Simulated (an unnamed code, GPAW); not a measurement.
# STM contrast on 1T-CrSTe under 2H-CrSeTe, AA', part 3 of 4

Aim: Tersoff-Hamann images of 1T-CrSTe under 2H-CrSeTe, AA' at several biases.

GPAW 26.7.0 and the unnamed code; unnamed-code plane waves; layer without images along its normal, relaxation of atoms and in-plane cell, with D3(BJ) dispersion (the session's first sound run).

So far, upper work function (eV): step 3 (the slab's potential) 5.36.

## (4) A second plane-wave code

A second program with its own datasets checks the number independently.

This step: unnamed-code plane waves; slab in vacuum with a dipole correction (unnamed code).

input.yaml

```yaml
crystal:
  lattice:
    - [3.361961382, 0.0, 0.0]
    - [-1.680980691, 2.9115439634, 0.0]
    - [0.0, 0.0, 42.6705788703]
  atoms:
    - { symbol: Te, position: [0.6666666667, 0.3333333333, 0.1622853272] }
    - { symbol: Cr, position: [0.0, 0.0, 0.2081520994], spin: 3.0 }
    - { symbol: S, position: [0.3333333333, 0.6666666667, 0.2363843709] }
    - { symbol: Te, position: [0.0, 0.0, 0.3093684741] }
    - { symbol: Cr, position: [0.3333333333, 0.6666666667, 0.3506976602] }
    - { symbol: Se, position: [0.0, 0.0, 0.3855201803] }
magnetization:
  spin_polarized: true
kpoints:
  mp_grid: { grid: [9, 9, 1] }
hamiltonian:
  xc: pbe
scf:
  occupations: { method: fermi_dirac, width: 0.05 }
efield:
  axis: 3
  dipole_correction: true
  ramp_width: 0.05
output:
  forces: true
  band_densities: [{ e_range: [-1.0, 0] }, { e_range: [0, 1.0] }]
  write_potential: true
  write_density: true
  volumetric_format: npy
  elf: true
```

Run with:

```bash
$ dft run input.yaml --threads 2 --pin off --max-ram 4096MiB --backend cpu --events-out ev --progress --plain --runs-dir out
```

Numbers of over 12 decimals in the logs are rounded to 6 here.

Log:

```text
[...]
Crystal: 6 atoms, lattice volume = 417.681 Å³
Basis set: ecut = 420 eV, 8219 PW (Γ), exchange–correlation on 48×48×576 points (8 copies of the dense FFT grid, shifted against one another)
Bands: 51, of which v1, the nominal top of the filled ones, is band 41 counted from 1 (40 counted from 0)
Symmetry: 6 space group operations
k-points: 12 of 81 (time reversal used)
[...]
Starting moments: Σ|m| = 3 μB on 1 of 6 sites
[...]
SCF iter   1: F=—  HF=-27091.748426 eV  |F-HF|=—  |Δ(HF+E_count)|=         —  Δρ=3.44e-2 (↑3.44e-2 ↓2.35e-2)  dr2=1.50e1  dr2_m=4.29e-1  M=2.068 μB ∫|m|=2.347 μB  β_m=0.97  ethr=3.10e-3  p=-0.000 e·Å  D=-1.69e-6 V/Å  ΔV_dip=0.00 eV  dr2_dipole=4.26e-1  V_vac-E_F(+/−)=5.42/5.42 eV  ⟨swp⟩=14.8  Hψ=6198  notcnv=0
[...]
efield: sawtooth ramp at fractional position 0.7489 (placed from the atoms, in the widest stretch of the axis that holds none; the zero of the levels goes with the place), width 0.0500; the density the first Hamiltonian is built on has a dipole p = -0.000 e·Å; the dipole correction subtracts the counter field D = -1.69e-6 V/Å, which shifts the + side's vacuum level by +0.00 eV against the − side's; the planar-averaged density in the ramp window peaks in size at 6.8e-6 e/Å³
[...]
SCF iter   2: F=—  HF=-27089.640540 eV  |F-HF|=—  |Δ(HF+E_count)|=    2.11e0  Δρ=1.54e-2 (↑1.04e-2 ↓1.54e-2)  dr2=2.36e1  dr2_m=1.45e-1  M=2.474 μB ∫|m|=2.674 μB  β_m=0.27  ethr=3.10e-3  p=-0.171 e·Å  D=-7.42e-2 V/Å  ΔV_dip=3.17 eV  dr2_dipole=5.71e0  V_vac-E_F(+/−)=7.55/4.38 eV  ⟨swp⟩=3.9  Hψ=3026  notcnv=0  defer=41
density mixer auto → msr1: a metal under ldos (density of states about μ 1.23 of a free-electron gas's, 28 screened modes)
SCF iter   3: F=—  HF=-27088.808362 eV  |F-HF|=—  |Δ(HF+E_count)|=   8.32e-1  Δρ=1.12e-2 (↑7.27e-3 ↓1.12e-2)  dr2=2.74e0  dr2_m=7.62e-2  M=2.473 μB ∫|m|=2.799 μB  β_m=0.42  ethr=3.10e-3  p=-0.091 e·Å  D=-3.94e-2 V/Å  ΔV_dip=1.68 eV  dr2_dipole=3.49e-1  V_vac-E_F(+/−)=6.33/4.65 eV  ⟨swp⟩=2.8  Hψ=1808  notcnv=0  defer=39
[...]
SCF iter  18: F=-27088.441037 eV  HF=-27088.441037 eV  |F-HF|=2.49e-8  |Δ(HF+E_count)|=   4.37e-9  Δρ=5.70e-7 (↑4.82e-7 ↓5.70e-7)  dr2=2.35e-8  dr2_m=1.41e-10  M=2.561 μB ∫|m|=3.007 μB  ethr=6.73e-12  p=-0.044 e·Å  D=-1.92e-2 V/Å  ΔV_dip=0.82 eV  dr2_dipole=2.15e-9  V_vac-E_F(+/−)=5.34/4.52 eV  ⟨swp⟩=9.6  Hψ=6394  notcnv=0
SCF 1 converged in 18 iterations: F = -27088.441037 eV  dr2 = 2.35e-8
[...]
SCF iter   1: F=—  HF=-27088.441037 eV  |F-HF|=—  |Δ(HF+E_count)|=         —  Δρ=5.70e-7 (↑4.82e-7 ↓5.70e-7)  dr2=2.35e-8  dr2_m=1.41e-10  M=2.561 μB ∫|m|=3.007 μB  ethr=2.87e-11  p=-0.044 e·Å  D=-1.92e-2 V/Å  ΔV_dip=0.82 eV  dr2_dipole=2.15e-9  V_vac-E_F(+/−)=5.34/4.52 eV  ⟨swp⟩=1.0  Hψ=6050  notcnv=0
efield: sawtooth ramp at fractional position 0.7489 (kept from the solve that this one continues, or follows in the run), width 0.0500; the density the first Hamiltonian is built on has a dipole p = -0.044 e·Å; the dipole correction subtracts the counter field D = -1.92e-2 V/Å, which shifts the + side's vacuum level by +0.82 eV against the − side's; the planar-averaged density in the ramp window peaks in size at 6.8e-6 e/Å³
[...]
SCF iter   2: F=—  HF=-27126.963454 eV  |F-HF|=—  |Δ(HF+E_count)|=    3.85e1  Δρ=1.09e-1 (↑1.09e-1 ↓1.04e-1)  dr2=3.48e3  dr2_m=8.05e0  M=0.817 μB ∫|m|=1.046 μB  ethr=1.22e-6  p=0.618 e·Å  D=2.68e-1 V/Å  ΔV_dip=-11.42 eV  dr2_dipole=1.23e3  V_vac-E_F(+/−)=-1.26/10.15 eV  ⟨swp⟩=2.3  Hψ=10569  notcnv=0
SCF iter   3: F=—  HF=-27088.658162 eV  |F-HF|=—  |Δ(HF+E_count)|=    3.83e1  Δρ=2.06e-2 (↑2.06e-2 ↓9.56e-3)  dr2=4.27e1  dr2_m=2.82e-1  M=3.487 μB ∫|m|=4.691 μB  ethr=3.99e-6  p=-0.015 e·Å  D=-6.35e-3 V/Å  ΔV_dip=0.27 eV  dr2_dipole=8.99e0  V_vac-E_F(+/−)=4.83/4.56 eV  ⟨swp⟩=1.1  Hψ=10035  notcnv=0
an SCF towards Hund's moment on open shells that bore less, with the run's symmetry operations kept, reached no lower state that the run goes on to. This is no proof of a minimum
WARN: The output density's exchange-correlation potential varies sharply where the density is thin. Do not read a vacuum level from v_tot or v_xc, or from such a field of the output density. On a cell that repeats whose density bears no net charge and no dipole along the vacuum's axis use v_es (v_loc + v_h of the components); under efield.dipole_correction with no amplitude use v_es + v_field, which holds any externa [...]
SCF converged after 18 iterations
an eigenvalue changed by more than its tolerance at an iteration that met the thresholds in force, so the SCF went on 2 times, its first undamped step at iteration 14: the last check found none over its tolerance
Magnetization: 2.5610 μB (42.2805 up, 39.7195 down)
Absolute magnetization: 3.0078 μB (∫|ρ↑−ρ↓|, with the PAW one-centre terms)
[...]
Per-site moments (μB) at R_I (Å): [(-0.076301, 1.137040), (2.339580, 0.942350), (-0.061186, 0.942350), (-0.00351123, 1.081794), (0.0070447, 1.008348), (-0.000362378, 1.008348)]
Free energy (F): -27088.441037 eV
[...]
Internal energy: -27088.425747 eV  (E = F + TS)
E sigma→0 (E₀):  -27088.433392 eV
Entropy (-TS):   -0.015290 eV (-2.548 meV/atom)
Fermi energy:    -0.105275 eV
Dipole field:    D = -0.019171 V/Å  (p = -0.044250 e·Å, saw-weighted, corrected)
Work function:   Φ+ = 5.3379 eV   Φ− = 4.5199 eV
Levels:          The Fermi level and band energies are counted from a zero that moves with the ramp; work functions are not
[...]
--- Forces (eV/Å), atoms counted from 1 ---
  atom   1  Te    -0.00000000     0.00000000    -0.14074242
  atom   2  Cr    -0.00000000     0.00000000    -0.05045447
  atom   3  S     -0.00000000     0.00000000    -0.00917069
  atom   4  Te     0.00000000    -0.00000000     0.02915344
  atom   5  Cr    -0.00000000     0.00000000     0.04221613
  atom   6  Se     0.00000000    -0.00000000     0.12899803
  max |Σ_I F_I| component: 2.07e-8 eV/Å
--- Band table (eV; the first three rows and the last of 24) ---
  k-point 0 ↑: bands = [... 37 lower, -0.8514, -0.8514, -0.1971, 0.0535, 1.3702, 1.3702, 2.4199, 2.4199, ... 6 higher]
  k-point 1 ↑: bands = [... 37 lower, -1.0307, -0.9753, -0.3177, -0.1735, 1.0084, 1.2619, 1.8872, 2.1861, ... 6 higher]
  k-point 2 ↑: bands = [... 37 lower, -1.4025, -1.1125, -0.9255, -0.4500, -0.0573, 0.8447, 1.1414, 1.4691, ... 6 higher]
  k-point 11 ↓: bands = [... 37 lower, -2.3438, -1.4980, -0.2293, 0.4120, 1.1973, 1.2684, 1.4118, 1.5206, ... 6 higher]
--- Band densities, each state counted as filled ---
  window                                       electrons  max residual (eV)  cut levels
  e_range: [-1, 0]                   3.320988 + 1.765432             7.5e-9           0
  e_range: [0, 1]                    1.592593 + 1.604938             4.3e-4           0
```

Elapsed: 2.5 min, on 2 threads of Intel Xeon Platinum 8259CL at 2.50GHz (Skylake/Cascade Lake), shared host; peak memory 1.5 GiB; 4.8 min of CPU time.

This step gave:

- free energy: -27088.4410 eV
- site moments: -0.07630, 2.340, -0.06119, -0.003511, 0.007045, -3.62e-4 μB
- upper work function: 5.338 eV
- lower work function: 4.520 eV
- dipole along the normal: -0.04425 e·Å
- dipole field: -0.01917 V/Å
- vacuum level above: 5.233 eV
- vacuum level below: 4.415 eV
- corrugation e range -1 0 4: 0.1412 Å
- decay e range -1 0: 1.226 Å⁻¹
- apparent barrier e range -1 0: 5.722 eV, hbar² kappa² / 2m (holds the in-plane momentum too)
- corrugation e range 0 1 4: 0.1140 Å
- decay e range 0 1: 1.272 Å⁻¹
- apparent barrier e range 0 1: 6.169 eV, hbar² kappa² / 2m (holds the in-plane momentum too)

The electrostatic potential energy of an electron (with the applied field's), less the Fermi level, planar mean oscillates, so the rows of the table below give means over windows of 1 Å about each position, cut where the curve ends. Its maxima inside the range that stand out by 2 % of the span (Å: eV): 7.0: -0.436, 8.0: -2.69, 11.4: 3.88, 13.2: -0.347, 14.2: -4.71, 31.9: 5.34. Its minima: 6.4: -4.31, 7.6: -5.06, 9.0: -9.43, 12.6: -4.31, 13.9: -5.28, 15.0: -9.05.

Electrostatic potential energy of an electron (with the applied field's), less the Fermi level, planar mean against z; means over each step:

```csv
z (Å),"electrostatic potential energy of an electron (with the applied field's), less the Fermi level, planar mean (eV)"
0,4.52
1,4.52
2,4.52
3,4.52
4,4.49
5,4.07
6,-0.926
7,-2.24
8,-4.41
9,-8.98
10,-7.42
11,1.32
12,1.22
13,-2.22
14,-4.91
15,-8.16
16,-5.18
17,-1.70
18,4.58
19,5.30
20,5.34
21,5.34
22,5.34
23,5.34
24,5.34
25,5.34
26,5.34
27,5.34
28,5.34
29,5.34
30,5.34
31,5.34
32,5.28
33,4.94
34,4.59
35,4.52
36,4.52
37,4.52
38,4.52
39,4.52
40,4.52
41,4.52
42,4.52
```

The valence density, planar mean (density) oscillates, so the rows of the table below give means over windows of 1 Å about each position, cut where the curve ends. Its maxima inside the range that stand out by 2 % of the span (Å: e/Å³): 7.0: 1.53, 8.9: 1.62, 13.2: 1.54, 15.0: 1.59, 16.4: 2.01. Its minima: 8.0: 0.274, 11.6: 0.0583, 14.1: 0.357, 15.7: 0.449.

The valence density, planar mean by z; means over each step:

```csv
z (Å),density (e/Å³),rho spin (e/Å³)
3,6.9e-5,1.8e-6
4,0.00118,1.1e-5
5,0.0200,-6.6e-5
6,0.271,-0.00143
7,1.16,-0.00568
8,0.414,0.0409
9,1.19,0.211
10,0.449,0.0144
11,0.170,0.00190
12,0.139,5.7e-4
13,1.09,-2.4e-4
14,0.559,5.1e-5
15,1.18,4.4e-4
16,1.00,1.0e-4
17,0.694,-1.7e-5
18,0.0366,1.8e-5
19,0.00188,4.6e-6
20,1.1e-4,7.0e-7
```

E_range_-1_0. The planar mean of the window's density by height over the top atom:

```csv
height over the top atom (Å),planar mean of the window's density (e/Å³)
1.50,0.00494
1.90,0.00192
2.10,0.00119
2.50,4.6e-4
2.70,2.8e-4
3.10,1.1e-4
3.30,6.7e-5
3.70,2.6e-5
3.90,1.6e-5
4.30,5.8e-6
4.50,3.6e-6
4.90,1.3e-6
5.10,8.1e-7
5.50,3.0e-7
5.70,1.8e-7
6.10,6.8e-8
6.30,4.1e-8
6.70,1.5e-8
6.90,9.3e-9
7.30,3.5e-9
7.50,2.1e-9
7.90,7.8e-10
```

Density over a1 and a2. Constant height 4 Å over the top atom, window e_range_-1_0.

Ten even steps from '0' (1.04 × 1e-5 e/Å³) to '9' (1.48 × 1e-5 e/Å³):
```
999876543221122345678999
998765432211122345678999
887654321111112345678899
776543211000112345677888
765432110000112345677777
654321100000112345666766
543211000000112345566665
432110000000112344555554
322100000000122334444443
221100000001122333444333
211100000011122233333322
211111111111222233333222
222111111222222222222222
222222222222222222222222
333333333332222222222223
444444444333322222223333
555555554433322222233344
666666655443322222334455
777777665443322223344566
788877665443322233445667
899887765433222233456778
999987665432222234566789
999987654332222334567899
999877654322222345677899
```
Columns: a1 from 0 to 0.958; rows upwards: a2 from 0 to 0.958.

Tip height over the top atom over a1 and a2. Constant current at the density 1.223e-05 e/Å^3, window e_range_-1_0.

Ten even steps from '0' (3.93 Å) to '9' (4.07 Å):
```
999877654322223456778999
998876543222223456788999
988765432111123456788999
877654321111123456778888
776543211001123456778888
665432100000123456677777
554321000000123455666666
443211000001123445566655
432110000001123445555554
322110000011223344444443
222111001112223344444433
222111111122233333333333
222222222222333333333333
333333333333333333333333
444444444433333333333333
455555554444333333333444
566666655544333333334455
677777665544333333344556
778877766544333333445667
888888766544333334456678
999988766544333344566788
999988765543333345567889
999988765433333345678899
999987654432223445678999
```
Columns: a1 from 0 to 0.958; rows upwards: a2 from 0 to 0.958.

E_range_0_1. The planar mean of the window's density by height over the top atom:

```csv
height over the top atom (Å),planar mean of the window's density (e/Å³)
1.50,8.1e-4
1.90,3.2e-4
2.10,2.0e-4
2.50,7.8e-5
2.70,4.8e-5
3.10,1.8e-5
3.30,1.1e-5
3.70,4.0e-6
3.90,2.4e-6
4.30,8.6e-7
4.50,5.2e-7
4.90,1.8e-7
5.10,1.1e-7
5.50,3.9e-8
5.70,2.4e-8
6.10,8.5e-9
6.30,5.1e-9
6.70,1.8e-9
6.90,1.1e-9
7.30,3.9e-10
7.50,2.4e-10
7.90,8.8e-11
```

Density over a1 and a2. Constant height 4 Å over the top atom, window e_range_0_1.

Ten even steps from '0' (1.61 × 1e-6 e/Å³) to '9' (2.15 × 1e-6 e/Å³):
```
999876543322223345678999
998765433221223345678999
887654332111123345678899
876543221111122345678888
765432210000122345677887
654322100000122345667776
543321000000123345666666
433210000000123345566655
332110000001123345555554
322110000011223344454443
221110000111223344444433
222111111122233344444333
222222222222333344443333
333322233333333333333333
333333333333333333333333
444444444444443333344444
555555555544443333444455
666666665544443334444556
777777666554443344455666
888887766544433344456677
899888766544333344566788
999988765543333345567889
999987665433333345667899
999887654332223345678899
```
Columns: a1 from 0 to 0.958; rows upwards: a2 from 0 to 0.958.

Tip height over the top atom over a1 and a2. Constant current at the density 1.857e-06 e/Å^3, window e_range_0_1.

Ten even steps from '0' (3.94 Å) to '9' (4.05 Å):
```
999877654332233456778999
998876543222223456788999
988765432211223456788999
877654321111123456778888
776543211001123456778888
665432100000123456677777
654321000000123456677776
543211000001123455666665
432210000001223455566555
332110000011233445555544
322111001112233445555443
322211111222334444444443
332222222233334444444433
333333333333444444444443
444444444444444444444444
555555555544444444444445
666666665555444444445555
677777666555444444455566
778877776655444444556677
888888776655444445566778
999988776554444445567788
999988776544434445677889
999988765543333455678899
999987665433333456678999
```
Columns: a1 from 0 to 0.958; rows upwards: a2 from 0 to 0.958.

Force by atom:

```csv
atom,x (eV/Å),y (eV/Å),z (eV/Å),size
Te1,0.000,0.000,-0.141,0.141
Cr2,0.000,0.000,-0.050,0.050
S3,0.000,0.000,-0.009,0.009
Te4,0.000,0.000,0.029,0.029
Cr5,0.000,0.000,0.042,0.042
Se6,0.000,0.000,0.129,0.129
```

Spin density in the ca plane at fractional y = 1.000, with atoms of Cr and Te and Se within 0.2 Å of it.

Values in e/Å³, 5 rows by 16 columns, each cell a mean:
```
0.2 1.2 0.1 0.0 0.0 0.0 0.0 0.0 0.0 0.0 0.0 0.0 0.0 0.0 0.0 0.0
0.0 0.1 0.0 0.0 0.0 0.0 0.0 0.0 0.0 0.0 0.0 0.0 0.0 0.0 0.0 0.0
0.0 0.0 0.0 0.0 0.0 0.0 0.0 0.0 0.0 0.0 0.0 0.0 0.0 0.0 0.0 0.0
0.0 0.2 0.0 0.0 0.0 0.0 0.0 0.0 0.0 0.0 0.0 0.0 0.0 0.0 0.0 0.0
0.3 1.9 0.2 0.0 0.0 0.0 0.0 0.0 0.0 0.0 0.0 0.0 0.0 0.0 0.0 0.0
```
Columns run along c (16.0 Å, from fractional 0.18 to 0.56 of the cell), rows up along a (3.4 Å). Atoms in or near the plane, at fractional coordinates: Cr at (0.21, 0.00), Te at (0.31, 0.00), Se at (0.39, 0.00).

(Continued in part 4 of 4.)

[Logs are printed without paths, hosts, clocks, repeated set-up lines and the standing remarks that a program may print on its own settings, such as how far it seeks lower states.]

[Hosts, paths, dates, database ids (printed as entryN), source tags and the programs' standing remarks are cut or masked in the printed files.]
